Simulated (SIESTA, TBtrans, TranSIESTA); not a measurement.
# Transport through 2 layers of Ta in Cu(111), on the host's in-plane sites (relaxed at zero bias, lead layers held), part 2 of 2

Which level of theory is enough for the transmission of 2 layers of Ta in Cu(111), on the host's in-plane sites (relaxed at zero bias, lead layers held)? The current runs along the third cell vector; the first and last atoms are layers of the leads.

SIESTA 5.4.2, TranSIESTA 5.4.2 and TBtrans 5.4.2; PBE, numerical atomic orbitals (DZP), PseudoDojo norm-conserving files converted to PSML; other levels are named step by step (the session's first sound run).

So far, conductance (G₀): step 6 (T(E) at 0 V) 0.367. Also open channels of the lead: step 6 0.802.

In doubt: a PseudoDojo file used here is known to give poor structures and forces (steps 8, 11, 12), which bears on pressures, cells, forces and phonons.

## 8. Transmission at zero bias

This step: PBE, numerical atomic orbitals (SZP), PseudoDojo norm-conserving files converted to PSML; Hamiltonian of the periodic cell between leads' self-energies (TBtrans 5.4.2).

TBT.fdf reads:

```
TS.Voltage 0 eV
TBT.HS DEV.TSHS
%block TBT.k
  20 0 0 0.0
  0 20 0 0.0
  0 0 1 0.0
%endblock TBT.k
%block TBT.Contour.line
  from -0.62 eV to 0.62 eV
  delta 0.04 eV
  method mid-rule
%endblock TBT.Contour.line
TBT.T.Bulk true
TBT.DOS.Gf true
TBT.T.Eig 0
TBT.Elecs.Eta 0.0001 eV
%include DEV.fdf
```

Launch:

```bash
$ OMP_NUM_THREADS=1 mpirun -n 4 tbtrans TBT.fdf > szp.tbt0.out
```

It took 13 s on 4 MPI ranks of Arm Neoverse V2, shared host; peak memory 0.19 GiB.

One spin. Table of transmission by energy, zero at the Fermi level:

energy (eV), transmission and a bar from the least value:
```
   -0.600      0.255 ##
   -0.560      0.246 
   -0.520      0.247 
   -0.480      0.251 #
   -0.440      0.277 #######
   -0.400      0.305 ##############
   -0.360      0.306 ##############
   -0.320      0.292 ###########
   -0.280      0.280 ########
   -0.240      0.279 ########
   -0.200      0.289 ##########
   -0.160      0.305 ##############
   -0.120      0.329 ###################
   -0.080      0.374 ##############################
   -0.040      0.357 ##########################
    0.000      0.327 ###################
    0.040      0.312 ###############
    0.080      0.301 #############
    0.120      0.283 #########
    0.160      0.272 ######
    0.200      0.264 ####
    0.240      0.257 ###
    0.280      0.265 ####
    0.320      0.253 ##
    0.360      0.257 ###
    0.400      0.263 ####
    0.440      0.261 ####
    0.480      0.271 ######
    0.520      0.272 ######
    0.560      0.269 #####
    0.600      0.267 #####
```

The conductance is 0.331 G0, 9.9 % under that of the case periodic cell. The layers next to the electrodes carry up to 4.1 times the density of states of their neighbours, as a mean over the energy window, which a clean join to the bulk electrodes would not give, so these densities of states aren't the junction's own. In two junctions of this kind that were run again with their own Hamiltonian in the electrode layers, the excess vanished and the conductance moved by 4 and 5 % (one of them with a smaller broadening too); single k-points can move more. Per area that is a resistance of 0.00224 Ω µm², or 1.32 fΩ m² once the contact resistance of the lead's 0.8022 channels (thermal mean) is taken off.

## 9. The junction at zero bias, case functional LDA, periodic cell

This step: LDA, numerical atomic orbitals (DZP), PseudoDojo norm-conserving files converted to PSML; periodic run of the junction (SIESTA 5.4.2).

Changed here: functional LDA, periodic cell. The functional moves the levels of the channel against the Fermi level. The electrode was run again at this level first.

DEV.fdf reads:

```
SystemLabel DEV
NumberOfAtoms 15
NumberOfSpecies 2
%block ChemicalSpeciesLabel
  1 29 Cu
  2 73 Ta
%endblock ChemicalSpeciesLabel
LatticeConstant 1.0 Ang
%block LatticeVectors
  2.573869 0.000000 0.000000
  1.286934 2.229036 0.000000
  0.000000 0.000000 33.698601
%endblock LatticeVectors
AtomicCoordinatesFormat Ang
%block AtomicCoordinatesAndAtomicSpecies
  0.000000 0.000000 1.050777 1
  1.286934 0.743012 3.152332 1
  2.573869 1.486024 5.253887 1
  0.000004 0.000002 7.494677 1
  1.287059 0.743091 9.734554 1
  2.573867 1.486024 11.952823 1
  -0.000040 -0.000024 14.399868 2
  1.286926 0.743009 17.200765 2
  2.573907 1.486055 19.645558 1
  0.000404 0.000371 21.863503 1
  1.286973 0.743045 24.093342 1
  2.573873 1.486027 26.282589 1
  0.000000 0.000000 28.444714 1
  1.286934 0.743012 30.546269 1
  2.573869 1.486024 32.647824 1
%endblock AtomicCoordinatesAndAtomicSpecies
XC.Functional LDA
XC.Authors PW92
PAO.BasisSize DZP
PAO.EnergyShift 0.01 Ry
PAO.SplitNorm 0.15
Mesh.Cutoff 300 Ry
ElectronicTemperature 300 K
Spin non-polarized
MaxSCFIterations 200
SCF.MustConverge true
SCF.DM.Tolerance 0.0001
SCF.H.Tolerance 0.001 eV
SCF.Mixer.Method Pulay
SCF.Mixer.Weight 0.05
SCF.Mixer.History 10
WriteMullikenPop 1
%block kgrid.MonkhorstPack
  10 0 0 0.0
  0 10 0 0.0
  0 0 2 0.0
%endblock kgrid.MonkhorstPack
%block TS.Elecs
  Left
  Right
%endblock TS.Elecs
%block TS.Elec.Left
  HS ELEC.TSHS
  DM-init bulk
  chemical-potential Left
  semi-inf-direction -A3
  electrode-position 1
  bulk true
  Eta 0.0001 eV
  Out-of-core true
  tbt.Out-of-core false
%endblock TS.Elec.Left
%block TS.Elec.Right
  HS ELEC.TSHS
  DM-init bulk
  chemical-potential Right
  semi-inf-direction +A3
  electrode-position end -1
  bulk true
  Eta 0.0001 eV
  Out-of-core true
  tbt.Out-of-core false
%endblock TS.Elec.Right
%block TS.ChemPots
  Left
  Right
%endblock TS.ChemPots
%block TS.ChemPot.Left
  mu V/2
  contour.eq
    begin
      C-Left
      T-Left
    end
%endblock TS.ChemPot.Left
%block TS.Contour.C-Left
  part circle
  from -130.0 eV + V/2 to -10 kT + V/2
  points 40
  method g-legendre
%endblock TS.Contour.C-Left
%block TS.Contour.T-Left
  part tail
  from prev to inf
  points 10
  method g-fermi
%endblock TS.Contour.T-Left
%block TS.ChemPot.Right
  mu -V/2
  contour.eq
    begin
      C-Right
      T-Right
    end
%endblock TS.ChemPot.Right
%block TS.Contour.C-Right
  part circle
  from -130.0 eV - V/2 to -10 kT - V/2
  points 40
  method g-legendre
%endblock TS.Contour.C-Right
%block TS.Contour.T-Right
  part tail
  from prev to inf
  points 10
  method g-fermi
%endblock TS.Contour.T-Right
TS.Elecs.Neglect.Principal true
TS.Contours.Eq.Pole 2.5 eV
%block TS.Contours.nEq
  neq
%endblock TS.Contours.nEq
%block TS.Contour.nEq.neq
  part line
  from -|V|/2 - 5 kT to |V|/2 + 5 kT
  delta 0.02 eV
  method mid-rule
%endblock TS.Contour.nEq.neq
Diag.ParallelOverK true
SaveElectrostaticPotential true
DM.UseSaveDM true
SolutionMethod diagon
TS.HS.Save true
```

Launch:

```bash
$ OMP_NUM_THREADS=1 mpirun -n 4 siesta DEV.fdf > lda.scf0.out
```

It took 95 s on 4 MPI ranks; peak memory 0.89 GiB.

Counted from each run's Fermi level, the end layer's on-site energies lie 0.062 eV from those of the bulk electrode, a step that scatters a little.

## 10. Transmission at zero bias

This step: LDA, numerical atomic orbitals (DZP), PseudoDojo norm-conserving files converted to PSML; Hamiltonian of the periodic cell between leads' self-energies (TBtrans 5.4.2).

TBT.fdf is that of step 8.

Launch:

```bash
$ OMP_NUM_THREADS=1 mpirun -n 4 tbtrans TBT.fdf > lda.tbt0.out
```

Run time: 33 s. Hardware: 4 MPI ranks; peak memory 0.2 GiB.

One spin. Transmission against energy, zero at the Fermi level:

| energy (eV) | transmission |
| --- | --- |
| -0.600 | 0.264 |
| -0.560 | 0.280 |
| -0.520 | 0.287 |
| -0.480 | 0.304 |
| -0.440 | 0.333 |
| -0.400 | 0.332 |
| -0.360 | 0.332 |
| -0.320 | 0.329 |
| -0.280 | 0.337 |
| -0.240 | 0.359 |
| -0.200 | 0.398 |
| -0.160 | 0.430 |
| -0.120 | 0.429 |
| -0.080 | 0.421 |
| -0.040 | 0.386 |
| 0.000 | 0.379 |
| 0.040 | 0.362 |
| 0.080 | 0.334 |
| 0.120 | 0.328 |
| 0.160 | 0.328 |
| 0.200 | 0.331 |
| 0.240 | 0.332 |
| 0.280 | 0.339 |
| 0.320 | 0.351 |
| 0.360 | 0.343 |
| 0.400 | 0.327 |
| 0.440 | 0.325 |
| 0.480 | 0.305 |
| 0.520 | 0.292 |
| 0.560 | 0.287 |
| 0.600 | 0.287 |

The conductance is 0.376 G0, 2.5 % over that of the case periodic cell. The layers next to the electrodes carry up to 5.4 times the density of states of their neighbours, as a mean over the energy window, which a clean join to the bulk electrodes would not give, so these densities of states aren't the junction's own. In two junctions of this kind that were run again with their own Hamiltonian in the electrode layers, the excess vanished and the conductance moved by 4 and 5 % (one of them with a smaller broadening too); single k-points can move more. Per area that is a resistance of 0.00197 Ω µm², or 1.04 fΩ m² once the contact resistance of the lead's 0.7988 channels (thermal mean) is taken off.

## 11. The junction at zero bias

This step: PBE, numerical atomic orbitals (DZP), PseudoDojo norm-conserving files converted to PSML; periodic run of the junction (SIESTA 5.4.2).

 The transverse mesh named in this case acts in the transmission step alone.

DEV.fdf, as its differences from that of step 9:

```diff
@@ -31,4 +31,4 @@
 %endblock AtomicCoordinatesAndAtomicSpecies
-XC.Functional LDA
-XC.Authors PW92
+XC.Functional GGA
+XC.Authors PBE
 PAO.BasisSize DZP
```

Launch:

```bash
$ OMP_NUM_THREADS=1 mpirun -n 4 siesta DEV.fdf > dense.scf0.out
```

Elapsed: 1.7 min, on 4 MPI ranks; peak memory 0.89 GiB.

Counted from each run's Fermi level, the end layer's on-site energies lie 0.060 eV from those of the bulk electrode, a step that scatters a little.

## 12. T(E) at 0 V (run 2)

This step: PBE, numerical atomic orbitals (DZP), PseudoDojo norm-conserving files converted to PSML; Hamiltonian of the periodic cell between leads' self-energies (TBtrans 5.4.2).

TBT.fdf, as its differences from that of step 10:

```diff
@@ -3,4 +3,4 @@
 %block TBT.k
-  20 0 0 0.0
-  0 20 0 0.0
+  40 0 0 0.0
+  0 40 0 0.0
   0 0 1 0.0
```

Launch:

```bash
$ OMP_NUM_THREADS=1 mpirun -n 4 tbtrans TBT.fdf > dense.tbt0.out
```

It took 2.2 min on 4 MPI ranks; peak memory 0.26 GiB.

One spin. The transmission by energy, zero at the Fermi level:

energy (eV), transmission and a bar from the least value:
```
   -0.600      0.273 
   -0.560      0.280 ##
   -0.480      0.310 ##########
   -0.440      0.314 ############
   -0.360      0.322 ##############
   -0.320      0.331 ################
   -0.240      0.352 ######################
   -0.200      0.361 #########################
   -0.160      0.368 ###########################
   -0.080      0.379 ##############################
   -0.040      0.363 ##########################
    0.000      0.354 #######################
    0.040      0.345 ####################
    0.080      0.338 ###################
    0.160      0.348 #####################
    0.200      0.360 #########################
    0.240      0.355 #######################
    0.320      0.349 ######################
    0.360      0.350 ######################
    0.440      0.363 #########################
    0.480      0.363 ##########################
    0.560      0.363 #########################
    0.600      0.358 ########################
```

The conductance is 0.355 G0, 3.3 % under that of the case periodic cell. The layers next to the electrodes carry up to 5.6 times the density of states of their neighbours, as a mean over the energy window, which a clean join to the bulk electrodes would not give, so these densities of states aren't the junction's own. In two junctions of this kind that were run again with their own Hamiltonian in the electrode layers, the excess vanished and the conductance moved by 4 and 5 % (one of them with a smaller broadening too); single k-points can move more. Per area that is a resistance of 0.00209 Ω µm², or 1.15 fΩ m² once the contact resistance of the lead's 0.7864 channels (thermal mean) is taken off.

## 13. The ladder of levels

This step: transmission of one junction over levels of basis, functional and code, with cost (SIESTA post-processed).

The levels are set side by side. They share one geometry, unless a row names other leads, so they differ by the settings that each row names.

Times from shared hosts; unsound rungs are left out. Ladder, by row:

| level | program | T at E_F, sum over listed spins | conductance (G0) | r.m.s. of T(E) from the first row | core-minutes, all zero-bias steps |
| --- | --- | --- | --- | --- | --- |
| periodic cell | TBtrans | 0.3701 | 0.3669 | 0 | 9.76 |
| basis SZP, periodic cell | TBtrans | 0.3265 | 0.3305 | 0.05687 | 4.23 |
| functional LDA, periodic cell | TBtrans | 0.3788 | 0.3761 | 0.01245 | 9.17 |
| periodic cell, transverse k mesh 40×40 | TBtrans | 0.3536 | 0.3548 | 0.02794 | 16.19 |

1e-10 stands for smaller values and for energies where a level's lead has no channel. Transmission against energy, zero at the Fermi level:

| energy (eV) | periodic cell | basis SZP, periodic cell | functional LDA, periodic cell | periodic cell, transverse k mesh … |
| --- | --- | --- | --- | --- |
| -0.600 | 0.262 | 0.255 | 0.264 | 0.273 |
| -0.520 | 0.287 | 0.247 | 0.287 | 0.308 |
| -0.440 | 0.309 | 0.277 | 0.333 | 0.314 |
| -0.360 | 0.326 | 0.306 | 0.332 | 0.322 |
| -0.240 | 0.358 | 0.279 | 0.359 | 0.352 |
| -0.160 | 0.401 | 0.305 | 0.430 | 0.368 |
| -0.080 | 0.418 | 0.374 | 0.421 | 0.379 |
| 0.000 | 0.370 | 0.327 | 0.379 | 0.354 |
| 0.080 | 0.329 | 0.301 | 0.334 | 0.338 |
| 0.160 | 0.333 | 0.272 | 0.328 | 0.348 |
| 0.240 | 0.342 | 0.257 | 0.332 | 0.355 |
| 0.280 | 0.355 | 0.265 | 0.339 | 0.349 |
| 0.360 | 0.329 | 0.257 | 0.343 | 0.350 |
| 0.440 | 0.333 | 0.261 | 0.325 | 0.363 |
| 0.520 | 0.297 | 0.272 | 0.292 | 0.363 |
| 0.600 | 0.308 | 0.267 | 0.287 | 0.358 |

## 14. What came out

```json
{
  "conductance, periodic cell": "0.367 G₀",
  "conductance, basis SZP, periodic cell": "0.331 G₀",
  "conductance, functional LDA, periodic cell": "0.376 G₀",
  "conductance, periodic cell, transverse k mesh 40×40": "0.355 G₀",
  "largest force component left on a free atom in the relaxation shown, at its settings": "0.0487 eV/Å"
}
```

In words: The conductance is 0.367 G0 by periodic cell and spans 0.331 (basis SZP, periodic cell) to 0.376 G0 (functional LDA, periodic cell) over the 4 levels of the ladder counted here; side tests aren't counted. So the choice hardly matters here. In the case periodic cell the junction passes 46 % of what the lead's channels allow. Among rungs that give a conductance the cost spans 4.2 to 16 core-minutes on shared hosts, where costs within about 30 % count as alike and the number of cycles enters too; among the ladder's rungs the cheapest within 10 % of the conductance by periodic cell is basis SZP, periodic cell, a match at the Fermi level that need not hold over the whole curve. T(E) is not on one transverse mesh throughout (20×20 and 40×40), so differences between cases hold the meshes' errors too. The join to the bulk electrodes is poor in 4 of the transmission runs shown, as the density of states beside them shows, so differences of a few per cent between cases aren't significant. The film keeps the host's in-plane lattice and layer stacking, a strained phase that need not be stable. fcc stacking is not the stable structure of Ta, so the film is a hypothetical or metastable phase. Spin-orbit coupling is left out. Of the session's 16 records, 4 are not shown: repeated electrode runs and relaxations, cycles of the same form as earlier ones, some side tests of settings, or summaries that rest on unsound runs.

[Logs are printed without paths, hosts, clocks, repeated set-up lines and the standing remarks that a program may print on its own settings, such as how far it seeks lower states.]

[Hosts, paths, dates, database ids (printed as entryN), source tags and the programs' standing remarks are cut or masked in the printed files.]
